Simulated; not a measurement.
## Hf2Nb in the C11b ordering: lattice stability ahead of a resistivity run

The plan: relax Hf2Nb in the C11b ordering, check its phonons, and, if the lattice is stable, compute its Eliashberg function and ρ(T).

Main program and level: unnamed code; DFT PBE, scalar-relativistic, plane waves, PAW.

The structure was built from a prototype and need not be the compound's stable phase.

## (1) The structure

It takes space group I4/mmm (No. 139, tetragonal). The conventional cell has a = 3.473 Å, b = 3.473 Å, c = 10.420 Å, α = 90.00°, β = 90.00°, γ = 90.00°. Nb has 8 Hf at 3.01 Å nearest. Nearest to Hf lie 4 Hf at 3.01 Å and 4 Nb at 3.01 Å. Farther neighbours are not listed.

## (2) Rough relaxation

Large forces or a large pressure at the start call for a first relaxation with loose thresholds.

Contents of input.yaml:

```yaml
crystal:
  lattice:
    - [3.47349, 0.0, 0.0]
    - [0.0, 3.47349, 0.0]
    - [1.73675, 1.73675, 5.21024]
  atoms:
    - { symbol: Nb, position: [0.0, 0.0, 0.0] }
    - { symbol: Hf, position: [0.66666667, 0.66666667, 0.66666667] }
    - { symbol: Hf, position: [0.33333333, 0.33333333, 0.33333333] }
kpoints:
  mp_grid: { grid: [6, 6, 6] }
hamiltonian:
  xc: pbe
scf:
  occupations: { method: gaussian, width: 0.1 }
output:
  forces: true
  stress: true
  eigenvalues: true
relax:
  adjacent_minimum: "off"
  f_tol: 0.05
  max_steps: 80
  cell: { stress_tol: 0.5 }
```

Started as:

```
> dft run input.yaml --threads 4 --pin off --max-ram 8192MiB --backend cpu --events-out ev --progress --plain --runs-dir out
```

Numbers of over 12 decimals in the logs are rounded to 6 here.

The log of the run:

```text
The last accepted step is kept in <dir> (removed where the run ends without a failure and the disk answers)
Engine: dft, x86_64-unknown-linux-gnu
Pseudopotentials: kind: paw
Pseudopotential: Nb, paw, valence charge 13, recommended cutoff 420 eV (normal), Nb.paw
Pseudopotential: Hf, paw, valence charge 26, recommended cutoff 420 eV (normal), Hf.paw
Functional definition: PBE
  parameter kappa = 0.804
  parameter beta = 0.066725
  exchange = pbe_x(kappa = kappa, mu = beta*pi^2/3)
  correlation = pbe_c(beta = beta)
Crystal: 3 atoms, lattice volume = 62.862 Å³
Basis set: ecut = 420 eV, 1209 PW (Γ), exchange–correlation on 48×48×80 points (8 copies of the dense FFT grid, shifted against one another)
Bands: 39, of which v1, the nominal top of the filled ones, is band 33 counted from 1 (32 counted from 0)
Symmetry: 16 space group operations
Space group: I4/mmm (ITA 139), of the structure as read, at distance tolerance 4.0e-5 Å
k-points: 30 of 216
Non-local potential: Nb, projectors of the file, l = 0: 3, l = 1: 2, l = 2: 2, l = 3: 1
Non-local potential: Hf, projectors of the file, l = 0: 3, l = 1: 2, l = 2: 2, l = 3: 3
PAW form: soft (Blöchl's): semilocal exchange-correlation on the pseudo side does not see the compensation charge
PAW one-centre angular grid: Nb, 590 points (default); XC on 64 Gauss nodes
PAW one-centre angular grid: Hf, 590 points (default); XC on 64 Gauss nodes
Initial density: superposition of atomic densities (neutral atoms: chi_scale 0, normalization atom), corrected by the library's trained network
Initial wavefunctions: pseudopotential atomic-orbital guess
Functional: x = pbe(κ = 0.804, μ = 0.219515), c = pbe(β = 0.066725)
SCF iter   1: F=—  HF=-35994.505438 eV  |F-HF|=—  |Δ(HF+E_count)|=         —  Δρ=4.31e-3  dr2=1.13e-2  ethr=1.77e-3  ⟨swp⟩=4.7  Hψ=3604  notcnv=0
preconditioner: auto → Kerker (q_TF=auto, 2.744 Å⁻¹)  [metal: Δε(μ)=0.027 eV  Ē_g=17.204 eV  σ=0.100 eV  W_gap=0.15  n_scr=24 (ndim 8)  ℏωp=36.0 eV  f_vac=0.000  D(μ)=5.87/eV (n_scr^D=78)]
SCF iter   2: F=—  HF=-35994.505085 eV  |F-HF|=—  |Δ(HF+E_count)|=   3.54e-4  Δρ=2.33e-3  dr2=3.33e-3  ethr=1.73e-5  ⟨swp⟩=2.0  Hψ=1560  notcnv=0
SCF iter   3: F=—  HF=-35994.504707 eV  |F-HF|=—  |Δ(HF+E_count)|=   3.77e-4  Δρ=4.16e-4  dr2=9.16e-5  ethr=5.12e-6  ⟨swp⟩=2.9  Hψ=2104  notcnv=0
SCF iter   4: F=—  HF=-35994.504642 eV  |F-HF|=—  |Δ(HF+E_count)|=   6.47e-5  Δρ=2.34e-4  dr2=2.67e-5  ethr=1.41e-7  ⟨swp⟩=2.1  Hψ=2110  notcnv=0
SCF iter   5: F=—  HF=-35994.504642 eV  |F-HF|=—  |Δ(HF+E_count)|=   8.61e-7  Δρ=8.12e-5  dr2=3.75e-6  ethr=4.11e-8  ⟨swp⟩=2.0  Hψ=1559  notcnv=0
SCF iter   6: F=—  HF=-35994.504641 eV  |F-HF|=—  |Δ(HF+E_count)|=   4.01e-7  Δρ=1.49e-5  dr2=1.37e-7  ethr=5.78e-9  ⟨swp⟩=2.6  Hψ=1777  notcnv=0
SCF iter   7: F=-35994.504641 eV  HF=-35994.504641 eV  |F-HF|=6.82e-9  |Δ(HF+E_count)|=   1.25e-8  Δρ=3.14e-6  dr2=5.86e-9  ethr=1.54e-10  ⟨swp⟩=7.1  Hψ=4679  notcnv=0
SCF 1 converged in 7 iterations: F = -35994.504641 eV  dr2 = 5.86e-9
  greatest PAW one-centre occupation: 0.998 electrons in one spin orbital (limit 2), on the Hf atom at site 2 (counted from 0), in its partial waves of l = 0
relax step   1: F+E_penalty+E_count = -35994.50464119 eV  Δ(F+E_penalty+E_count) = +0.000e0 eV  max|allowed force component| = 1.330e0 eV/Å  Δτ_max = 0.0000 Å  P = -1.127 GPa  Ω = 62.862 Å³  (7 SCF iters, dr2 threshold 1.00e-7 eV, accepted)
Crystal: 3 atoms, lattice volume = 61.928 Å³
Basis set: ecut = 420 eV, 1201 PW (Γ), exchange–correlation on 48×48×80 points (8 copies of the dense FFT grid, shifted against one another)
Initial density: handed on by an earlier stage of this run
Initial wavefunctions: those handed on with the density
SCF iter   1: F=—  HF=-35995.229396 eV  |F-HF|=—  |Δ(HF+E_count)|=         —  Δρ=4.57e-2  dr2=5.55e0  ethr=3.10e-3  ⟨swp⟩=8.0  Hψ=4252  notcnv=0
preconditioner: auto → Kerker (q_TF=auto, 2.750 Å⁻¹)  [metal: Δε(μ)=0.019 eV  Ē_g=17.267 eV  σ=0.100 eV  W_gap=0.11  n_scr=24 (ndim 8)  ℏωp=36.2 eV  f_vac=0.000  D(μ)=5.46/eV (n_scr^D=62)]
SCF iter   2: F=—  HF=-35994.806676 eV  |F-HF|=—  |Δ(HF+E_count)|=   4.23e-1  Δρ=2.33e-2  dr2=1.60e0  ethr=3.10e-3  ⟨swp⟩=2.0  Hψ=1537  notcnv=0  defer=34
SCF iter   3: F=—  HF=-35994.625699 eV  |F-HF|=—  |Δ(HF+E_count)|=   1.81e-1  Δρ=3.17e-3  dr2=1.01e-2  ethr=2.46e-3  ⟨swp⟩=2.1  Hψ=1449  notcnv=0  defer=35
SCF iter   4: F=—  HF=-35994.624792 eV  |F-HF|=—  |Δ(HF+E_count)|=   9.07e-4  Δρ=2.04e-3  dr2=1.83e-3  ethr=1.56e-5  ⟨swp⟩=2.0  Hψ=2301  notcnv=0  defer=35
SCF iter   5: F=—  HF=-35994.622067 eV  |F-HF|=—  |Δ(HF+E_count)|=   2.72e-3  Δρ=7.94e-4  dr2=3.33e-4  ethr=2.81e-6  ⟨swp⟩=2.0  Hψ=2104  notcnv=0  defer=35
SCF iter   6: F=—  HF=-35994.622016 eV  |F-HF|=—  |Δ(HF+E_count)|=   5.16e-5  Δρ=2.00e-4  dr2=2.89e-5  ethr=5.12e-7  ⟨swp⟩=2.0  Hψ=1270  notcnv=0  defer=35
SCF iter   7: F=—  HF=-35994.622003 eV  |F-HF|=—  |Δ(HF+E_count)|=   1.25e-5  Δρ=3.94e-5  dr2=8.77e-7  ethr=4.44e-8  ⟨swp⟩=2.1  Hψ=1852  notcnv=0  defer=35
SCF iter   8: F=-35994.622003 eV  HF=-35994.622003 eV  |F-HF|=7.14e-8  |Δ(HF+E_count)|=   4.57e-7  Δρ=7.92e-6  dr2=4.57e-8  ethr=4.62e-10  ⟨swp⟩=9.7  Hψ=5531  notcnv=0
the search or the solves at the SCF's close seem to have found levels that the self-consistency loop had missed (the run counts 2). By its estimate they hold under 1e-12 electrons; where the run keeps them, the occupations were computed again with them
SCF 2 converged in 8 iterations: F = -35994.622003 eV  dr2 = 4.57e-8
relax step   2: F+E_penalty+E_count = -35994.62200284 eV  Δ(F+E_penalty+E_count) = -1.174e-1 eV  max|allowed force component| = 8.709e-1 eV/Å  Δτ_max = 0.1950 Å  P = +3.274 GPa  Ω = 61.928 Å³  energy of the carried Pulay correction = +2.101e-4 eV  (8 SCF iters, dr2 threshold 3.00e-7 eV, accepted)
Crystal: 3 atoms, lattice volume = 63.462 Å³
Basis set: ecut = 420 eV, 1225 PW (Γ), exchange–correlation on 48×48×80 points (8 copies of the dense FFT grid, shifted against one another)
iter 1 solved again at ethr=9.59e-4 eV; its pass at ethr=3.10e-3 eV (dr2=6.23e-1 eV) is discarded
SCF iter   1: F=—  HF=-35994.754399 eV  |F-HF|=—  |Δ(HF+E_count)|=         —  Δρ=1.47e-2  dr2=6.25e-1  ethr=9.59e-4  ⟨swp⟩=1.0  Hψ=5541  notcnv=0
preconditioner: auto → Kerker (q_TF=auto, 2.739 Å⁻¹)  [metal: Δε(μ)=0.057 eV  Ē_g=17.367 eV  σ=0.100 eV  W_gap=0.31  n_scr=24 (ndim 8)  ℏωp=35.8 eV  f_vac=0.000  D(μ)=4.90/eV (n_scr^D=54)]
SCF iter   2: F=—  HF=-35994.703620 eV  |F-HF|=—  |Δ(HF+E_count)|=   5.08e-2  Δρ=7.54e-3  dr2=1.79e-1  ethr=9.59e-4  ⟨swp⟩=1.9  Hψ=1274  notcnv=0
SCF iter   3: F=—  HF=-35994.683116 eV  |F-HF|=—  |Δ(HF+E_count)|=   2.05e-2  Δρ=1.14e-3  dr2=1.13e-3  ethr=2.76e-4  ⟨swp⟩=2.0  Hψ=1515  notcnv=0
SCF iter   4: F=—  HF=-35994.683051 eV  |F-HF|=—  |Δ(HF+E_count)|=   6.48e-5  Δρ=7.82e-4  dr2=3.97e-4  ethr=1.74e-6  ⟨swp⟩=2.0  Hψ=2171  notcnv=0
SCF iter   5: F=—  HF=-35994.682575 eV  |F-HF|=—  |Δ(HF+E_count)|=   4.75e-4  Δρ=1.79e-4  dr2=3.62e-5  ethr=6.10e-7  ⟨swp⟩=2.0  Hψ=2136  notcnv=0
SCF iter   6: F=—  HF=-35994.682568 eV  |F-HF|=—  |Δ(HF+E_count)|=   7.86e-6  Δρ=6.46e-5  dr2=4.36e-6  ethr=5.57e-8  ⟨swp⟩=2.0  Hψ=2135  notcnv=0
SCF iter   7: F=-35994.682567 eV  HF=-35994.682567 eV  |F-HF|=4.00e-8  |Δ(HF+E_count)|=   5.75e-7  Δρ=1.27e-5  dr2=1.03e-7  ethr=4.62e-10  ⟨swp⟩=3.9  Hψ=4674  notcnv=0
SCF 3 converged in 7 iterations: F = -35994.682567 eV  dr2 = 1.03e-7
relax step   3: F+E_penalty+E_count = -35994.68256693 eV  Δ(F+E_penalty+E_count) = -6.056e-2 eV  max|allowed force component| = 1.061e-1 eV/Å  Δτ_max = 0.0715 Å  P = -1.354 GPa  Ω = 63.462 Å³  energy of the carried Pulay correction = -1.333e-4 eV  (7 SCF iters, dr2 threshold 3.00e-7 eV, accepted)
[...]
relax step   4: F+E_penalty+E_count = -35994.68622053 eV  Δ(F+E_penalty+E_count) = -3.654e-3 eV  max|allowed force component| = 1.581e-2 eV/Å  Δτ_max = 0.0046 Å  P = -0.032 GPa  Ω = 62.788 Å³  energy of the carried Pulay correction = +1.669e-5 eV  (6 SCF iters, dr2 threshold 3.00e-7 eV, accepted)
Initial wavefunctions: pseudopotential atomic-orbital guess (no wavefunctions were taken with the density)
iter 1 solved again at ethr=4.60e-9 eV; its pass at ethr=3.10e-3 eV (dr2=2.99e-6 eV) is discarded
SCF iter   1: F=—  HF=-35994.686213 eV  |F-HF|=—  |Δ(HF+E_count)|=         —  Δρ=8.40e-6  dr2=8.19e-9  ethr=4.60e-9  ⟨swp⟩=4.2  Hψ=7385  notcnv=0
preconditioner: auto → Kerker (q_TF=auto, 2.744 Å⁻¹)  [metal: Δε(μ)=0.041 eV  Ē_g=17.320 eV  σ=0.100 eV  W_gap=0.22  n_scr=24 (ndim 8)  ℏωp=36.0 eV  f_vac=0.000  D(μ)=5.08/eV (n_scr^D=62)]
SCF iter   2: F=—  HF=-35994.686212 eV  |F-HF|=—  |Δ(HF+E_count)|=   9.12e-7  Δρ=5.27e-6  dr2=4.97e-9  ethr=1.26e-11  ⟨swp⟩=2.4  Hψ=2231  notcnv=0
iter 3 did not close the SCF: its close was put off for the readings that it lacked (scf_convergence_deferred on its scf_iter line)
SCF iter   3: F=-35994.686212 eV  HF=-35994.686212 eV  |F-HF|=1.35e-9  |Δ(HF+E_count)|=   6.89e-9  Δρ=2.44e-6  dr2=1.26e-9  ethr=7.65e-12  ⟨swp⟩=2.3  Hψ=1890  notcnv=0
iter 4 did not close the SCF: its close was put off for the readings that it lacked (scf_convergence_deferred on its scf_iter line)
SCF iter   4: F=-35994.686212 eV  HF=-35994.686212 eV  |F-HF|=7.28e-12  |Δ(HF+E_count)|=   1.64e-9  Δρ=3.92e-7  dr2=8.32e-11  ethr=1.93e-12  ⟨swp⟩=2.0  Hψ=1765  notcnv=0
iter 5 did not close the SCF: its close was put off for the readings that it lacked (scf_convergence_deferred on its scf_iter line)
SCF iter   5: F=-35994.686212 eV  HF=-35994.686212 eV  |F-HF|=1.46e-11  |Δ(HF+E_count)|=  2.18e-11  Δρ=1.47e-7  dr2=1.87e-11  ethr=1.00e-12  ⟨swp⟩=1.0  Hψ=1170  notcnv=0
SCF iter   6: F=-35994.686212 eV  HF=-35994.686212 eV  |F-HF|=7.28e-12  |Δ(HF+E_count)|=  7.28e-12  Δρ=3.39e-8  dr2=1.09e-12  ethr=1.00e-12  ⟨swp⟩=2.1  Hψ=3214  notcnv=0
SCF 5 converged in 6 iterations: F = -35994.686212 eV  dr2 = 1.09e-12
relax step   5: F+E_penalty+E_count = -35994.68621207 eV  Δ(F+E_penalty+E_count) = +8.458e-6 eV  max|allowed force component| = 1.582e-2 eV/Å  Δτ_max = 0.0000 Å  P = -0.030 GPa  Ω = 62.788 Å³  stress off target by 5.20e-2 GPa  SCF on the basis re-selected at this cell (its energy is not comparable with the rows above)  (6 SCF iters)
basis re-selected at this cell: Δ(F+E_penalty+E_count) = +8.458e-6 eV, ΔP = +0.002 GPa vs the last step (what re-selecting the basis moved, of the pressure what is left beyond the Pulay correction that the steps carried, after the strain that the cell walked since its last selection, with what the two solves' SCF thresholds leave and, on support functions, any second-order correction that the steps lacked; it is no m [...]
SCF converged after 6 iterations
Free energy (F): -35994.686212 eV
Harris-Foulkes:  -35994.686212 eV  (|F-HF|=7.28e-12)
Internal energy: -35994.660836 eV  (E = F + TS)
E sigma→0 (E₀):  -35994.673524 eV
Entropy (-TS):   -0.025376 eV (-8.459 meV/atom)
Fermi energy:    19.021859 eV
--- Per-component energies (eV) ---
  E_band       = -1.938939
  E_kinetic    = 1244.386836
  E_local      = -11258.707218  (includes V_loc(G=0)·N_el)
  E_nonlocal   = -2367.751817
  E_hartree    = 5195.107835
  E_xc         = -775.865840
  E_vxc        = -745.522848  (∫ρ·V_xc dr)
  E_paw        = -16929.499279  (= ΣΔE_a)
  E_vpaw       = 2735.440532  (= ΣTr[D̂ρ^β])
  E_aug_tail   = 0.000006  (compensation charges beyond the density's cutoff)
  E_ewald      = -11102.331360
  E_smearing   = -0.025376  (= −TS)
  E_closure    = -0.000000  (closes the sum)
  Σ components = -35994.686212   (vs F -35994.686212, Δ=0.00e0)
--- Forces (eV/Å), atoms counted from 1 ---
  atom   1  Nb     0.00000000     0.00000000     0.00000000
  atom   2  Hf     0.00000001     0.00000001     0.01582332
  atom   3  Hf    -0.00000001    -0.00000001    -0.01582332
  max |Σ_I F_I| component: 0.00e0 eV/Å
--- Stress (GPa, compression-positive) ---
       -0.018394      -0.000000      -0.000000
       -0.000000      -0.018394      -0.000000
       -0.000000      -0.000000      -0.052028
  P = ⅓ Tr σ = -0.0296 GPa (-0.296 kbar)
--- Band table (eV; the first three rows and the last of 30) ---
  k-point 0: bands = [... 29 lower, 16.9420, 17.8561, 19.7619, 19.9908, 19.9908, 21.5904, 21.5904, 21.9026, ... 2 higher]
  k-point 1: bands = [... 29 lower, 16.7256, 18.3639, 19.8361, 19.9399, 19.9399, 20.9257, 20.9257, 22.7202, ... 2 higher]
  k-point 2: bands = [... 29 lower, 16.3377, 19.3543, 19.8398, 19.8398, 20.0136, 20.4538, 20.4538, 21.7595, ... 2 higher]
  k-point 29: bands = [... 29 lower, 18.1037, 18.2075, 18.2334, 18.3973, 19.6056, 20.1722, 22.2391, 22.4799, ... 2 higher]
--- Relaxed structure (4 steps of the walk, 4 accepted, 1 SCFs on fresh bases) ---
  F+E_penalty+E_count = -35994.68621207 eV   max|allowed force component| = 1.582e-2 eV/Å   (the final SCF, on the basis selected at the relaxed cell)
  cell:  # Å, volume = 62.7875 Å³
    - [3.483504, -4.0100638395463156e-13, -1.6714698634615074e-6]
    - [-4.010063839552853e-13, 3.483504, -1.6714698634628699e-6]
    - [1.741754, 1.741754, 5.174169]
  atoms:
    - { symbol: Nb, position: [0, 0, 0] }
    - { symbol: Hf, position: [0.654377, 0.654377, 0.691246] }
    - { symbol: Hf, position: [0.345623, 0.345623, 0.308754] }
```

The job ended after 4.3 s (4 threads of AMD EPYC 7R13 (Zen 3), shared host; peak memory 0.49 GiB; 15 s of CPU time).

The steps of the relaxation:

| step | energy less that of the first step (eV) | largest force component (eV/Å) | pressure (GPa) | volume (Å³) |
| --- | --- | --- | --- | --- |
| 1 | 0.0000 | 1.3296 | -1.13 | 62.86 |
| 2 | -0.1174 | 0.8709 | 3.27 | 61.93 |
| 3 | -0.1779 | 0.1061 | -1.35 | 63.46 |
| 4 | -0.1816 | 0.0158 | -0.03 | 62.79 |
| 5* | -0.1816 | 0.0158 | -0.03 | 62.79 |

Relaxation steps marked * repeat the geometry before them on a plane-wave basis chosen anew for their cell, so energy and pressure can jump there.

The run keeps the 16 symmetry operations that it works with, so distortions that break them were not tested.

| conventional cell, symmetrised | before | after | change |
| --- | --- | --- | --- |
| a (Å) | 3.473 | 3.484 | +0.3 % |
| b (Å) | 3.473 | 3.484 | +0.3 % |
| c (Å) | 10.420 | 10.348 | -0.7 % |
| volume (Å³/atom) | 20.95 | 20.93 | -0.1 % |

The atoms that moved most (Å, as changes of fractional coordinates times the final cell):

| atom | dx | dy | dz | length |
| --- | --- | --- | --- | --- |
| Hf2 | 0.000 | 0.000 | 0.127 | 0.127 |
| Hf3 | 0.000 | 0.000 | -0.127 | 0.127 |

The relaxed structure:

```xyz
3
Lattice="3.4835 0.0000 0.0000 0.0000 3.4835 0.0000 1.7418 1.7418 5.1742" Properties=species:S:1:pos:R:3 pbc="T T T"
Nb    0.0000    0.0000    0.0000
Hf    3.4835    3.4835    3.5766
Hf    1.7418    1.7418    1.5975
```

This step gave:

```
pressure          : -0.02961 GPa
volume per atom   : 20.93 Å³
metallic on mesh  : yes
gap on the k-mesh : 0 eV
```

The largest force is now 0.016 eV/Å and the largest stress component 0.052 GPa.

## (3) Relaxation

Lattice constant and positions set the bands and the force constants, so the cell is relaxed first.

input.yaml, the sections that differ from step 2:

```yaml
crystal:
  lattice:
    - [3.4835036564, 0.0, -1.6715e-06]
    - [0.0, 3.4835036564, -1.6715e-06]
    - [1.7417543109, 1.7417543109, 5.1741693935]
  atoms:
    - { symbol: Nb, position: [0.0, 0.0, 0.0] }
    - { symbol: Hf, position: [0.6543769494, 0.6543769494, 0.6912461011] }
    - { symbol: Hf, position: [0.3456230506, 0.3456230506, 0.3087538989] }
kpoints:
  mp_grid: { grid: [10, 10, 10] }
relax:
  adjacent_minimum: "off"
  f_tol: 0.005
  max_steps: 80
  cell: { stress_tol: 0.05 }
# hamiltonian, scf, output: as in step 2
```

The log of the run:

```text
[the first part of the log is left out]
  E_vxc        = -745.641552  (∫ρ·V_xc dr)
  E_paw        = -16929.529789  (= ΣΔE_a)
  E_vpaw       = 2735.359969  (= ΣTr[D̂ρ^β])
  E_aug_tail   = 0.000006  (compensation charges beyond the density's cutoff)
  E_ewald      = -11108.115490
  E_smearing   = -0.024138  (= −TS)
  E_closure    = -0.000000  (closes the sum)
  Σ components = -35994.697824   (vs F -35994.697824, Δ=0.00e0)
--- Forces (eV/Å), atoms counted from 1 ---
  atom   1  Nb    -0.00000000    -0.00000000     0.00000000
[...]
P = ⅓ Tr σ = -0.0007 GPa (-0.007 kbar)
--- Band table (eV; the first three rows and the last of 102) ---
[...]
--- Relaxed structure (4 steps of the walk, 4 accepted, 1 SCFs on fresh bases) ---
[...]
cell:  # Å, volume = 62.6741 Å³
    - [3.487419, -4.0146437260678397e-13, -1.6733657500188638e-6]
    - [-4.01464372606635e-13, 3.487419, -1.6733657500185547e-6]
    - [1.743712, 1.743712, 5.153232]
  atoms:
    - { symbol: Nb, position: [0, 0, 0] }
    - { symbol: Hf, position: [0.654613, 0.654613, 0.690773] }
    - { symbol: Hf, position: [0.345387, 0.345387, 0.309227] }
```

Wall time 11 s (4 threads); peak memory 0.6 GiB.

Relaxation path:

| step | energy less that of the first step (eV) | largest force component (eV/Å) | pressure (GPa) | volume (Å³) |
| --- | --- | --- | --- | --- |
| 1 | 0.0000 | 0.0173 | -0.17 | 62.79 |
| 2 | -0.0001 | 0.0287 | 0.28 | 62.50 |
| 3 | -0.0003 | 0.0074 | 0.00 | 62.67 |
| 4 | -0.0003 | 0.0002 | 0.00 | 62.67 |
| 5 | -0.0003 | 0.0002 | 0.00 | 62.67 |

The log counts 1 steps on a newly chosen plane-wave basis, not all of them marked here; energy and pressure can jump at such steps.

| conventional cell, symmetrised | before | after | change |
| --- | --- | --- | --- |
| a (Å) | 3.484 | 3.487 | +0.1 % |
| b (Å) | 3.484 | 3.487 | +0.1 % |
| c (Å) | 10.348 | 10.306 | -0.4 % |
| volume (Å³/atom) | 20.93 | 20.89 | -0.2 % |

Final coordinates:

```cif
data_structure
_symmetry_space_group_name_H-M 'P 1'
_symmetry_Int_Tables_number 1
_cell_length_a 3.4874
_cell_length_b 3.4874
_cell_length_c 5.7129
_cell_angle_alpha 72.228
_cell_angle_beta 72.228
_cell_angle_gamma 90.000
_cell_volume 62.67
loop_
_atom_site_label
_atom_site_type_symbol
_atom_site_fract_x
_atom_site_fract_y
_atom_site_fract_z
_atom_site_occupancy
Nb1 Nb 0.00000 0.00000 0.00000 1
Hf2 Hf 0.65461 0.65461 0.69077 1
Hf3 Hf 0.34539 0.34539 0.30923 1
```

This step gave:

| Quantity | Value |
| --- | --- |
| pressure | -6.76e-4 GPa |
| volume per atom | 20.89 Å³ |

The largest force is now 2.0e-4 eV/Å and the largest stress component 0.022 GPa.

(Continued in part 2 of 3.)

[Logs are printed without paths, hosts, clocks, repeated set-up lines and the standing remarks that a program may print on its own settings, such as how far it seeks lower states.]

[Hosts, paths, dates, database ids (printed as entryN), source tags and the programs' standing remarks are cut or masked in the printed files.]
